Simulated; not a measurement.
# Relaxing Zr2CO2 MXene, 4 layers (80 atoms)

How does Zr2CO2 MXene, 4 layers (80 atoms) relax, and what do bonds, charges and levels look like afterwards?

Program: an electronic-structure code. Level of theory: Kohn-Sham DFT, PBE+D4, PAW (set soft_2), plane waves. Results are calculated unless marked as measured.

**1. Set-up**

The cell holds 80 atoms: 16 C, 32 Zr and 32 O. Its edges and angles: a = 6.752 Å, b = 6.752 Å, c = 40.780 Å, α = 90.0°, β = 90.0°, γ = 120.0°. It derives from Zr2CO2 (Zr2CO2 MXene). 4 layers of Zr2CO2 MXene (a = 3.31 Å), 2 x 2 cells, biaxial strain +2 %, every second layer slid by 0.000 of a1 + 2 a2; facing planes 2.84, 2.72, 2.82 Å apart; 14 Å of vacuum. Regions: layer 1, 20 atoms (4 C, 8 Zr and 8 O); layer 2, 20 atoms (4 C, 8 Zr and 8 O); layer 3, 20 atoms (4 C, 8 Zr and 8 O); layer 4, 20 atoms (4 C, 8 Zr and 8 O). Vacuum lies along c.

What the set-up can't give: The cell is under 6 Å thick along two periodic directions, so every atom has periodic images of itself close by, which move with it and show among its neighbours and in g(r).

**2. Single point at the start**

The forces at the start show how far the geometry lies from a minimum of this functional.

Input file input.yaml:

```yaml
crystal:
  lattice:
    - [6.7524, 0.0, 0.0]
    - [-3.3762, 5.84775, 0.0]
    - [0.0, 0.0, 40.78]
  atoms:
    - { symbol: C, position: [0.00404, 0.00017, 0.22835] }
    - { symbol: Zr, position: [0.16704, 0.33497, 0.26193] }
    - { symbol: Zr, position: [0.33202, 0.1635, 0.19448] }
    - { symbol: O, position: [0.33551, 0.16654, 0.28419] }
    - { symbol: O, position: [0.16881, 0.33586, 0.17151] }
    - { symbol: C, position: [0.00351, 0.50165, 0.2282] }
    - { symbol: Zr, position: [0.16715, 0.83519, 0.26144] }
    - { symbol: Zr, position: [0.33121, 0.66489, 0.19415] }
    - { symbol: O, position: [0.33593, 0.66698, 0.28433] }
    - { symbol: O, position: [0.16337, 0.83428, 0.17136] }
    - { symbol: C, position: [0.49751, 0.99558, 0.2283] }
    - { symbol: Zr, position: [0.6677, 0.33459, 0.26154] }
    - { symbol: Zr, position: [0.83174, 0.16714, 0.19407] }
    - { symbol: O, position: [0.83438, 0.1682, 0.28441] }
    - { symbol: O, position: [0.66602, 0.33446, 0.17153] }
    - { symbol: C, position: [0.49717, 0.49893, 0.22794] }
    - { symbol: Zr, position: [0.66697, 0.83423, 0.26152] }
    - { symbol: Zr, position: [0.83586, 0.66864, 0.19466] }
    - { symbol: O, position: [0.83563, 0.66683, 0.28463] }
    - { symbol: O, position: [0.66606, 0.83417, 0.17211] }
    - { symbol: C, position: [0.99932, 0.00106, 0.41044] }
    - { symbol: Zr, position: [0.16655, 0.33209, 0.44427] }
    - { symbol: Zr, position: [0.33832, 0.16875, 0.37657] }
    - { symbol: O, position: [0.3311, 0.16528, 0.46665] }
    - { symbol: O, position: [0.16821, 0.33432, 0.35418] }
    - { symbol: C, position: [0.00245, 0.50316, 0.41034] }
    - { symbol: Zr, position: [0.1682, 0.83495, 0.44432] }
    - { symbol: Zr, position: [0.33239, 0.6667, 0.37668] }
    - { symbol: O, position: [0.33379, 0.66827, 0.4668] }
    - { symbol: O, position: [0.16543, 0.83149, 0.35355] }
    - { symbol: C, position: [0.5011, 0.00124, 0.41046] }
    - { symbol: Zr, position: [0.66522, 0.33117, 0.44395] }
    - { symbol: Zr, position: [0.83564, 0.16572, 0.37638] }
    - { symbol: O, position: [0.83473, 0.16965, 0.46664] }
    - { symbol: O, position: [0.66523, 0.33266, 0.35389] }
    - { symbol: C, position: [0.49965, 0.50014, 0.4104] }
    - { symbol: Zr, position: [0.66684, 0.83411, 0.44408] }
    - { symbol: Zr, position: [0.83301, 0.66771, 0.37694] }
    - { symbol: O, position: [0.83546, 0.66831, 0.46707] }
    - { symbol: O, position: [0.66487, 0.82846, 0.35393] }
    - { symbol: C, position: [0.99981, 0.00213, 0.59003] }
    - { symbol: Zr, position: [0.16633, 0.33536, 0.62304] }
    - { symbol: Zr, position: [0.33231, 0.16612, 0.55683] }
    - { symbol: O, position: [0.3352, 0.16705, 0.64627] }
    - { symbol: O, position: [0.16737, 0.33307, 0.53344] }
    - { symbol: C, position: [0.99978, 0.5004, 0.58992] }
    - { symbol: Zr, position: [0.16479, 0.8338, 0.62335] }
    - { symbol: Zr, position: [0.33586, 0.66663, 0.55621] }
    - { symbol: O, position: [0.33681, 0.66889, 0.64645] }
    - { symbol: O, position: [0.16558, 0.83403, 0.53344] }
    - { symbol: C, position: [0.50258, 0.00105, 0.58997] }
    - { symbol: Zr, position: [0.66503, 0.33369, 0.62305] }
    - { symbol: Zr, position: [0.83208, 0.16468, 0.5566] }
    - { symbol: O, position: [0.83558, 0.16935, 0.64616] }
    - { symbol: O, position: [0.66712, 0.33436, 0.53345] }
    - { symbol: C, position: [0.50152, 0.50295, 0.5899] }
    - { symbol: Zr, position: [0.66344, 0.82998, 0.62355] }
    - { symbol: Zr, position: [0.83071, 0.66557, 0.5564] }
    - { symbol: O, position: [0.83484, 0.66636, 0.64631] }
    - { symbol: O, position: [0.66822, 0.83158, 0.53343] }
    - { symbol: C, position: [0.00078, 0.00289, 0.77226] }
    - { symbol: Zr, position: [0.16546, 0.33206, 0.80531] }
    - { symbol: Zr, position: [0.33608, 0.17063, 0.73857] }
    - { symbol: O, position: [0.33357, 0.16522, 0.82844] }
    - { symbol: O, position: [0.16499, 0.33403, 0.71563] }
    - { symbol: C, position: [0.00056, 0.49811, 0.77171] }
    - { symbol: Zr, position: [0.16658, 0.83207, 0.80581] }
    - { symbol: Zr, position: [0.33358, 0.66752, 0.73901] }
    - { symbol: O, position: [0.3368, 0.66827, 0.82777] }
    - { symbol: O, position: [0.16578, 0.83007, 0.71549] }
    - { symbol: C, position: [0.50117, 0.00191, 0.77208] }
    - { symbol: Zr, position: [0.66608, 0.3362, 0.80525] }
    - { symbol: Zr, position: [0.8319, 0.16617, 0.73818] }
    - { symbol: O, position: [0.83219, 0.16602, 0.82803] }
    - { symbol: O, position: [0.66543, 0.33157, 0.71491] }
    - { symbol: C, position: [0.50245, 0.49967, 0.77168] }
    - { symbol: Zr, position: [0.66781, 0.83435, 0.80599] }
    - { symbol: Zr, position: [0.83633, 0.66926, 0.73823] }
    - { symbol: O, position: [0.83647, 0.66944, 0.82837] }
    - { symbol: O, position: [0.66664, 0.83308, 0.71548] }
kpoints:
  mp_grid: { grid: [2, 2, 1] }
hamiltonian:
  xc: pbe
  dispersion: d4
scf:
  occupations: { method: gaussian, width: 0.025 }
output:
  forces: true
  populations: intrinsic
  dos:
    method: { smearing: { sigma: 0.08 } }
    de: 0.1
    projected:
      site_lists:
        C: [C]
        O: [O]
        Zr: [Zr]
        layer_1: [0, 1, 2, 3, 4, 5, 6, 7, 8, 9, 10, 11, 12, 13, 14, 15, 16, 17, 18, 19]
        layer_2: [20, 21, 22, 23, 24, 25, 26, 27, 28, 29, 30, 31, 32, 33, 34, 35, 36, 37, 38, 39]
        layer_3: [40, 41, 42, 43, 44, 45, 46, 47, 48, 49, 50, 51, 52, 53, 54, 55, 56, 57, 58, 59]
        layer_4: [60, 61, 62, 63, 64, 65, 66, 67, 68, 69, 70, 71, 72, 73, 74, 75, 76, 77, 78, 79]
  eigenvalues: true
```

Started as:

```console
> dft run input.yaml --threads 8 --pin off --max-ram 15872MiB --backend cpu --events-out ev --progress --plain --runs-dir out
```

Numbers of over 12 decimals in the logs are rounded to 6 here.

Log:

```text
Engine: dft, aarch64-unknown-linux-gnu
Pseudopotentials: kind: paw
Pseudopotential: C, paw, valence charge 4, recommended cutoff 420 eV (normal), C.paw
Pseudopotential: Zr, paw, valence charge 12, recommended cutoff 420 eV (normal), Zr.paw
Pseudopotential: O, paw, valence charge 6, recommended cutoff 420 eV (normal), O.paw
Functional definition: PBE
  parameter kappa = 0.804
  parameter beta = 0.066725
  exchange = pbe_x(kappa = kappa, mu = beta*pi^2/3)
  correlation = pbe_c(beta = beta)
Crystal: 80 atoms, lattice volume = 1610.253 Å³
Basis set: ecut = 420 eV, 31517 PW (Γ), exchange–correlation on 96×96×576 points (8 copies of the dense FFT grid, shifted against one another)
Bands: 400, of which v1, the nominal top of the filled ones, is band 320 counted from 1 (319 counted from 0)
Symmetry: 1 space group operations
Space group: P1 (ITA 1), of the structure as read, at distance tolerance 1.2e-4 Å
k-points: 4
Non-local potential: C, projectors of the file, l = 0: 2, l = 1: 2, l = 2: 1
Non-local potential: Zr, projectors of the file, l = 0: 3, l = 1: 2, l = 2: 2, l = 3: 2
Non-local potential: O, projectors of the file, l = 0: 2, l = 1: 2, l = 2: 1
PAW form: soft (Blöchl's): semilocal exchange-correlation on the pseudo side does not see the compensation charge
PAW one-centre angular grid: C, 110 points (default); XC on 64 Gauss nodes
PAW one-centre angular grid: Zr, 590 points (default); XC on 64 Gauss nodes
PAW one-centre angular grid: O, 110 points (default); XC on 64 Gauss nodes
Initial density: superposition of atomic densities (neutral atoms: chi_scale 0, normalization atom), corrected by the library's trained network
Initial wavefunctions: pseudopotential atomic-orbital guess
Functional: x = pbe(κ = 0.804, μ = 0.219515), c = pbe(β = 0.066725)
SCF iter   1: F=—  HF=-156165.963254 eV  |F-HF|=—  |Δ(HF+E_count)|=         —  Δρ=5.54e-3  dr2=8.17e-1  ethr=1.77e-3  ⟨swp⟩=5.5  Hψ=6051  notcnv=0  defer=145
preconditioner: auto → Resta (q_TF=auto, 2.339 Å⁻¹)  ε∞=4.9  [insulator: Δε(μ)=0.978 eV  Ē_g=9.208 eV  σ=0.025 eV  W_gap=1.00  n_scr=384 (ndim 8)  ℏωp=18.1 eV  f_vac=0.313  D(μ)=0.00/eV (n_scr^D=0)  ε∞_Penn≈4.9  vacuum switching on, ρ_ref=6.1e-3 e/Å³]
SCF iter   2: F=—  HF=-156165.832597 eV  |F-HF|=—  |Δ(HF+E_count)|=   1.31e-1  Δρ=2.14e-3  dr2=6.51e-2  ethr=1.28e-4  ⟨swp⟩=2.0  Hψ=2516  notcnv=0  defer=284
SCF iter   3: F=—  HF=-156165.825795 eV  |F-HF|=—  |Δ(HF+E_count)|=   6.80e-3  Δρ=1.10e-3  dr2=2.26e-2  ethr=1.02e-5  ⟨swp⟩=2.0  Hψ=1956  notcnv=0  defer=284
SCF iter   4: F=—  HF=-156165.826674 eV  |F-HF|=—  |Δ(HF+E_count)|=   8.79e-4  Δρ=7.11e-4  dr2=1.17e-2  ethr=3.53e-6  ⟨swp⟩=3.0  Hψ=2841  notcnv=0  defer=284
SCF iter   5: F=—  HF=-156165.825065 eV  |F-HF|=—  |Δ(HF+E_count)|=   1.61e-3  Δρ=1.66e-4  dr2=4.83e-4  ethr=1.83e-6  ⟨swp⟩=2.2  Hψ=2070  notcnv=0  defer=284
SCF iter   6: F=—  HF=-156165.825175 eV  |F-HF|=—  |Δ(HF+E_count)|=   1.10e-4  Δρ=1.40e-4  dr2=5.12e-4  ethr=7.55e-8  ⟨swp⟩=3.0  Hψ=2290  notcnv=0  defer=284
SCF iter   7: F=—  HF=-156165.825116 eV  |F-HF|=—  |Δ(HF+E_count)|=   5.90e-5  Δρ=4.11e-5  dr2=3.71e-5  ethr=7.55e-8  ⟨swp⟩=2.0  Hψ=2068  notcnv=0  defer=284
SCF iter   8: F=—  HF=-156165.825225 eV  |F-HF|=—  |Δ(HF+E_count)|=   1.08e-4  Δρ=1.91e-5  dr2=8.02e-6  ethr=5.79e-9  ⟨swp⟩=2.2  Hψ=2078  notcnv=0  defer=284
SCF iter   9: F=—  HF=-156165.825224 eV  |F-HF|=—  |Δ(HF+E_count)|=   1.90e-7  Δρ=1.15e-5  dr2=2.71e-6  ethr=1.25e-9  ⟨swp⟩=2.5  Hψ=2156  notcnv=0  defer=284
SCF iter  10: F=—  HF=-156165.825224 eV  |F-HF|=—  |Δ(HF+E_count)|=   4.27e-7  Δρ=3.90e-6  dr2=4.31e-7  ethr=4.24e-10  ⟨swp⟩=2.8  Hψ=2096  notcnv=0  defer=284
SCF iter  11: F=—  HF=-156165.825224 eV  |F-HF|=—  |Δ(HF+E_count)|=   3.02e-8  Δρ=2.70e-6  dr2=2.11e-7  ethr=1.56e-11  ⟨swp⟩=15.2  Hψ=7846  notcnv=0
SCF iter  12: F=-156165.825224 eV  HF=-156165.825224 eV  |F-HF|=2.57e-8  |Δ(HF+E_count)|=   2.01e-8  Δρ=1.09e-6  dr2=3.50e-8  ethr=1.56e-11  ⟨swp⟩=2.0  Hψ=4345  notcnv=0
SCF 1 converged in 12 iterations: F = -156165.825224 eV  dr2 = 3.50e-8
  greatest PAW one-centre occupation: 0.995 electrons in one spin orbital (limit 2), on the Zr atom at site 76 (counted from 0), in its partial waves of l = 0
SCF converged after 12 iterations
Free energy (F): -156165.825224 eV
Harris-Foulkes:  -156165.825224 eV  (|F-HF|=2.57e-8)
Internal energy: -156165.825224 eV  (E = F + TS)
E sigma→0 (E₀):  -156165.825224 eV
Fermi energy:    6.412597 eV
--- Per-component energies (eV) ---
  E_band       = -6791.658192
  E_kinetic    = 17629.870270
  E_local      = -553645.995349  (includes V_loc(G=0)·N_el)
  E_nonlocal   = 4402.931036
  E_hartree    = 269339.254500
  E_xc         = -8330.031486
  E_vxc        = -10107.604467  (∫ρ·V_xc dr)
  E_paw        = -101119.030547  (= ΣΔE_a)
  E_vpaw       = -3749.441879  (= ΣTr[D̂ρ^β])
  E_aug_tail   = 0.078217  (compensation charges beyond the density's cutoff)
  E_ewald      = 215571.007846
  E_disp       = -13.909711  (pairwise vdW)
  E_smearing   = -0.000000  (= −TS)
  E_closure    = 0.000000  (closes the sum)
  Σ components = -156165.825224   (vs F -156165.825224, Δ=0.00e0)
--- Forces (eV/Å), atoms counted from 1 ---
  atom   1  C     -0.22725054    -0.05308174    -0.20134817
  atom   2  Zr     0.16213111     0.03039891     0.75054478
  atom   3  Zr    -0.11602343     0.36686594    -0.65677118
  atom   4  O     -0.04857283     0.09888936    -0.51593779
  atom   5  O     -0.12883810    -0.22592404     0.63028923
  atom   6  C     -0.23512162    -0.14715850    -0.19934582
  atom   7  Zr     0.08649183    -0.07074321     1.06100944
  atom   8  Zr     0.19266776    -0.04920613    -0.49835601
  atom   9  O     -0.01964067    -0.00915983    -0.54933043
  atom  10  O      0.16226345    -0.06114568     0.61166813
  atom  11  C      0.11782633     0.37514880    -0.27490371
  atom  12  Zr    -0.08603069     0.03999068     0.96390621
  atom  13  Zr     0.06503107     0.03389495    -0.60361138
  atom  14  O     -0.02497982    -0.04965585    -0.63737963
[...]
atom  79  O     -0.08026013    -0.13193693    -0.58007304
  atom  80  O      0.06789843    -0.00185048     0.75549582
  max |Σ_I F_I| component: 2.12e-4 eV/Å
--- Band table (eV) ---
  k-point 0: bands = ["-42.9231", "-42.9015", "-42.8910", "-42.8740", [... 384 levels ...], "10.0504", "10.0574", "10.0652", "10.0692", "10.0767", "10.0869", "10.0935", "10.1011", "10.1135", "10.1261", "10.1300", "10.1519"]
[...]
--- intrinsic populations: 80 sites ---
  site symbol       q [e]
     0      C      4.9783
     1     Zr     10.8146
     2     Zr     10.8178
[...]
79      O      6.6931
  spilling = 0.000000 (of n_electrons = 640.000000)
```

Elapsed: 67 s, on 8 threads of Arm Neoverse V2, shared host; peak memory 11 GiB.

Read from the output:

| Property | Result |
| --- | --- |
| free energy | -156165.8252 eV |
| free energy per atom | -1952.0728 eV/atom |
| SCF cycles | 12 |
| r.m.s. force component | 0.4324 eV/Å |
| longest force | 1.368 eV/Å |
| Fermi energy | 6.413 eV |
| gap (highest filled to lowest empty level) | 0.7454 eV |

The r.m.s. force component of 0.43 eV/Å sets the starting point.

Length of the force by element:

| element | coordination | atoms | mean length of the force (eV/Å) | spread | least | most |
| --- | --- | --- | --- | --- | --- | --- |
| C | all | 16 | 0.212 | 0.109 | 0.0626 | 0.480 |
| O | all | 32 | 0.668 | 0.117 | 0.427 | 0.878 |
| Zr | all | 32 | 0.926 | 0.237 | 0.537 | 1.37 |

**3. Relaxation**

The atoms are relaxed in the fixed cell, aiming at the force tolerance of the input.

input.yaml, the sections that differ from step 2:

```yaml
output:
  forces: true
relax:
  f_tol: 0.05
  max_steps: 94
# crystal, kpoints, hamiltonian, scf: as in step 2
```

Log:

```text
[...]
Crystal: 80 atoms, lattice volume = 1610.253 Å³
Basis set: ecut = 420 eV, 31517 PW (Γ), exchange–correlation on 96×96×576 points (8 copies of the dense FFT grid, shifted against one another)
Bands: 400, of which v1, the nominal top of the filled ones, is band 320 counted from 1 (319 counted from 0)
Symmetry: 1 space group operations
[...]
k-points: 4
[...]
SCF iter   1: F=—  HF=-156165.963255 eV  |F-HF|=—  |Δ(HF+E_count)|=         —  Δρ=5.54e-3  dr2=8.17e-1  ethr=1.77e-3  ⟨swp⟩=5.5  Hψ=6051  notcnv=0  defer=145
[...]
SCF iter   7: F=-156165.825205 eV  HF=-156165.825228 eV  |F-HF|=2.36e-5  |Δ(HF+E_count)|=   5.45e-5  Δρ=4.07e-5  dr2=3.71e-5  ethr=9.77e-9  ⟨swp⟩=3.0  Hψ=5304  notcnv=0
SCF 1 converged in 7 iterations: F = -156165.825205 eV  dr2 = 3.71e-5
[...]
relax step   1: F+E_penalty+E_count = -156165.82520474 eV  Δ(F+E_penalty+E_count) = +0.000e0 eV  max|allowed force component| = 1.355e0 eV/Å  Δτ_max = 0.0000 Å  (7 SCF iters, dr2 threshold 6.25e-5 eV, accepted)
[...]
relax step   2: F+E_penalty+E_count = -156166.05831240 eV  Δ(F+E_penalty+E_count) = -2.331e-1 eV  max|allowed force component| = 1.494e0 eV/Å  Δτ_max = 0.1927 Å  (8 SCF iters, dr2 threshold 1.00e-4 eV, accepted)
[...]
relax step   3: F+E_penalty+E_count = -156166.94532497 eV  Δ(F+E_penalty+E_count) = -8.870e-1 eV  max|allowed force component| = 1.563e-1 eV/Å  Δτ_max = 0.1925 Å  (8 SCF iters, dr2 threshold 1.00e-4 eV, accepted)
relax step   4: F+E_penalty+E_count = -156167.24988428 eV  Δ(F+E_penalty+E_count) = -3.046e-1 eV  max|allowed force component| = 1.734e-1 eV/Å  Δτ_max = 0.1932 Å  (12 SCF iters, accepted)
relax step   5: F+E_penalty+E_count = -156167.59101242 eV  Δ(F+E_penalty+E_count) = -3.411e-1 eV  max|allowed force component| = 1.921e-1 eV/Å  Δτ_max = 0.1924 Å  (12 SCF iters, accepted)
relax step   6: F+E_penalty+E_count = -156167.97424095 eV  Δ(F+E_penalty+E_count) = -3.832e-1 eV  max|allowed force component| = 2.362e-1 eV/Å  Δτ_max = 0.1911 Å  (9 SCF iters, dr2 threshold 3.69e-5 eV, accepted)
relax step   7: F+E_penalty+E_count = -156168.39118433 eV  Δ(F+E_penalty+E_count) = -4.169e-1 eV  max|allowed force component| = 2.512e-1 eV/Å  Δτ_max = 0.1946 Å  (9 SCF iters, dr2 threshold 5.58e-5 eV, accepted)
relax step   8: F+E_penalty+E_count = -156168.78644072 eV  Δ(F+E_penalty+E_count) = -3.953e-1 eV  max|allowed force component| = 2.216e-1 eV/Å  Δτ_max = 0.1940 Å  (8 SCF iters, dr2 threshold 6.31e-5 eV, accepted)
relax step   9: F+E_penalty+E_count = -156169.14556671 eV  Δ(F+E_penalty+E_count) = -3.591e-1 eV  max|allowed force component| = 6.643e-2 eV/Å  Δτ_max = 0.1938 Å  (9 SCF iters, dr2 threshold 3.82e-5 eV, accepted)
relax step  10: F+E_penalty+E_count = -156169.38194744 eV  Δ(F+E_penalty+E_count) = -2.364e-1 eV  max|allowed force component| = 1.304e-1 eV/Å  Δτ_max = 0.1951 Å  (12 SCF iters, accepted)
relax step  11: F+E_penalty+E_count = -156169.71722262 eV  Δ(F+E_penalty+E_count) = -3.353e-1 eV  max|allowed force component| = 1.390e-1 eV/Å  Δτ_max = 0.1936 Å  (12 SCF iters, accepted)
relax step  12: F+E_penalty+E_count = -156170.14223846 eV  Δ(F+E_penalty+E_count) = -4.250e-1 eV  max|allowed force component| = 2.136e-1 eV/Å  Δτ_max = 0.1939 Å  (9 SCF iters, dr2 threshold 1.93e-5 eV, accepted)
relax step  13: F+E_penalty+E_count = -156170.30094366 eV  Δ(F+E_penalty+E_count) = -1.587e-1 eV  max|allowed force component| = 3.403e-1 eV/Å  Δτ_max = 0.1950 Å  (9 SCF iters, dr2 threshold 4.56e-5 eV, accepted)
relax step  14: F+E_penalty+E_count = -156170.34896150 eV  Δ(F+E_penalty+E_count) = -4.802e-2 eV  max|allowed force component| = 2.116e-1 eV/Å  Δτ_max = 0.0432 Å  (6 SCF iters, dr2 threshold 1.00e-4 eV, accepted)
relax step  15: F+E_penalty+E_count = -156170.36884862 eV  Δ(F+E_penalty+E_count) = -1.989e-2 eV  max|allowed force component| = 3.875e-3 eV/Å  Δτ_max = 0.0137 Å  (7 SCF iters, dr2 threshold 1.73e-5 eV, accepted)
[...]
relax step  16: F+E_penalty+E_count = -156170.36885128 eV  Δ(F+E_penalty+E_count) = -2.660e-6 eV  max|allowed force component| = 3.935e-3 eV/Å  Δτ_max = 0.0000 Å  (4 SCF iters, accepted)
SCF converged after 4 iterations
Free energy (F): -156170.368851 eV
[...]
Internal energy: -156170.368851 eV  (E = F + TS)
E sigma→0 (E₀):  -156170.368851 eV
Fermi energy:    6.570581 eV
[...]
--- Forces (eV/Å), atoms counted from 1 ---
  atom   1  C      0.00011137     0.00022265    -0.00113234
  atom   2  Zr     0.00079065    -0.00047281    -0.00240624
  atom   3  Zr     0.00066561    -0.00001570     0.00033713
  atom   4  O     -0.00000622    -0.00012757     0.00139756
  atom   5  O     -0.00138192    -0.00026631    -0.00118158
  atom   6  C      0.00025042     0.00026581     0.00056127
  atom   7  Zr    -0.00027707     0.00015434    -0.00186305
  atom   8  Zr     0.00041346     0.00041738     0.00073536
  atom   9  O     -0.00077852     0.00009755     0.00265958
  atom  10  O      0.00021769    -0.00070341     0.00105587
  atom  11  C     -0.00000639    -0.00057820     0.00067430
  atom  12  Zr    -0.00000923     0.00065535    -0.00148253
  atom  13  Zr     0.00009642     0.00014979     0.00114279
  atom  14  O     -0.00025207    -0.00009718     0.00167252
[...]
atom  79  O     -0.00060510    -0.00067373    -0.00235172
  atom  80  O     -0.00052306     0.00133207    -0.00090128
  max |Σ_I F_I| component: 1.03e-5 eV/Å
--- Relaxed structure (16 steps of the walk, 16 accepted, 0 SCFs on fresh bases) ---
  F+E_penalty+E_count = -156170.36885128 eV   max|allowed force component| = 3.935e-3 eV/Å
  atoms:
    - { symbol: C, position: [0.000314445, 0.000313183, 0.279461] }
    - { symbol: Zr, position: [0.166970, 0.333634, 0.313293] }
    - { symbol: Zr, position: [0.333616, 0.166969, 0.245583] }
    - { symbol: O, position: [0.333657, 0.166961, 0.333444] }
[...]
- { symbol: O, position: [0.667107, 0.833688, 0.666661] }
```

Run time: 7.9 min. Hardware: 8 threads; peak memory 11 GiB; 62 min of CPU time.

The steps of the relaxation:

| step | energy less that of the first step (eV) | largest force component (eV/Å) |
| --- | --- | --- |
| 1 | 0.0000 | 1.3555 |
| 2 | -0.2331 | 1.4936 |
| 3 | -1.1201 | 0.1563 |
| 4 | -1.4247 | 0.1734 |
| 5 | -1.7658 | 0.1921 |
| 6 | -2.1490 | 0.2362 |
| 7 | -2.5660 | 0.2512 |
| 8 | -2.9612 | 0.2216 |
| 9 | -3.3204 | 0.0664 |
| 10 | -3.5567 | 0.1304 |
| 11 | -3.8920 | 0.1390 |
| 12 | -4.3170 | 0.2136 |
| 13 | -4.4757 | 0.3403 |
| 14 | -4.5238 | 0.2116 |
| 15 | -4.5436 | 0.0039 |
| 16 | -4.5436 | 0.0039 |

The atoms that moved most (Å):

| atom | dx | dy | dz | length |
| --- | --- | --- | --- | --- |
| O10 | 0.027 | -0.004 | 2.152 | 2.152 |
| O5 | -0.005 | -0.013 | 2.146 | 2.146 |
| O15 | 0.009 | -0.005 | 2.145 | 2.145 |
| O64 | -0.005 | 0.011 | -2.140 | 2.140 |
| O79 | -0.010 | -0.014 | -2.136 | 2.137 |
| Zr68 | 0.003 | -0.002 | -2.128 | 2.128 |
| O74 | 0.007 | 0.006 | -2.123 | 2.123 |
| O20 | 0.008 | -0.003 | 2.121 | 2.121 |

The relaxation changed the energy by -56.8 meV/atom, and atoms moved by 1.5 Å r.m.s., 2.2 Å at most.

(Continued in part 2 of 2.)

[Logs are printed without paths, hosts, clocks, repeated set-up lines and the standing remarks that a program may print on its own settings, such as how far it seeks lower states.]

[Hosts, paths, dates, database ids (printed as entryN), source tags and the programs' standing remarks are cut or masked in the printed files.]
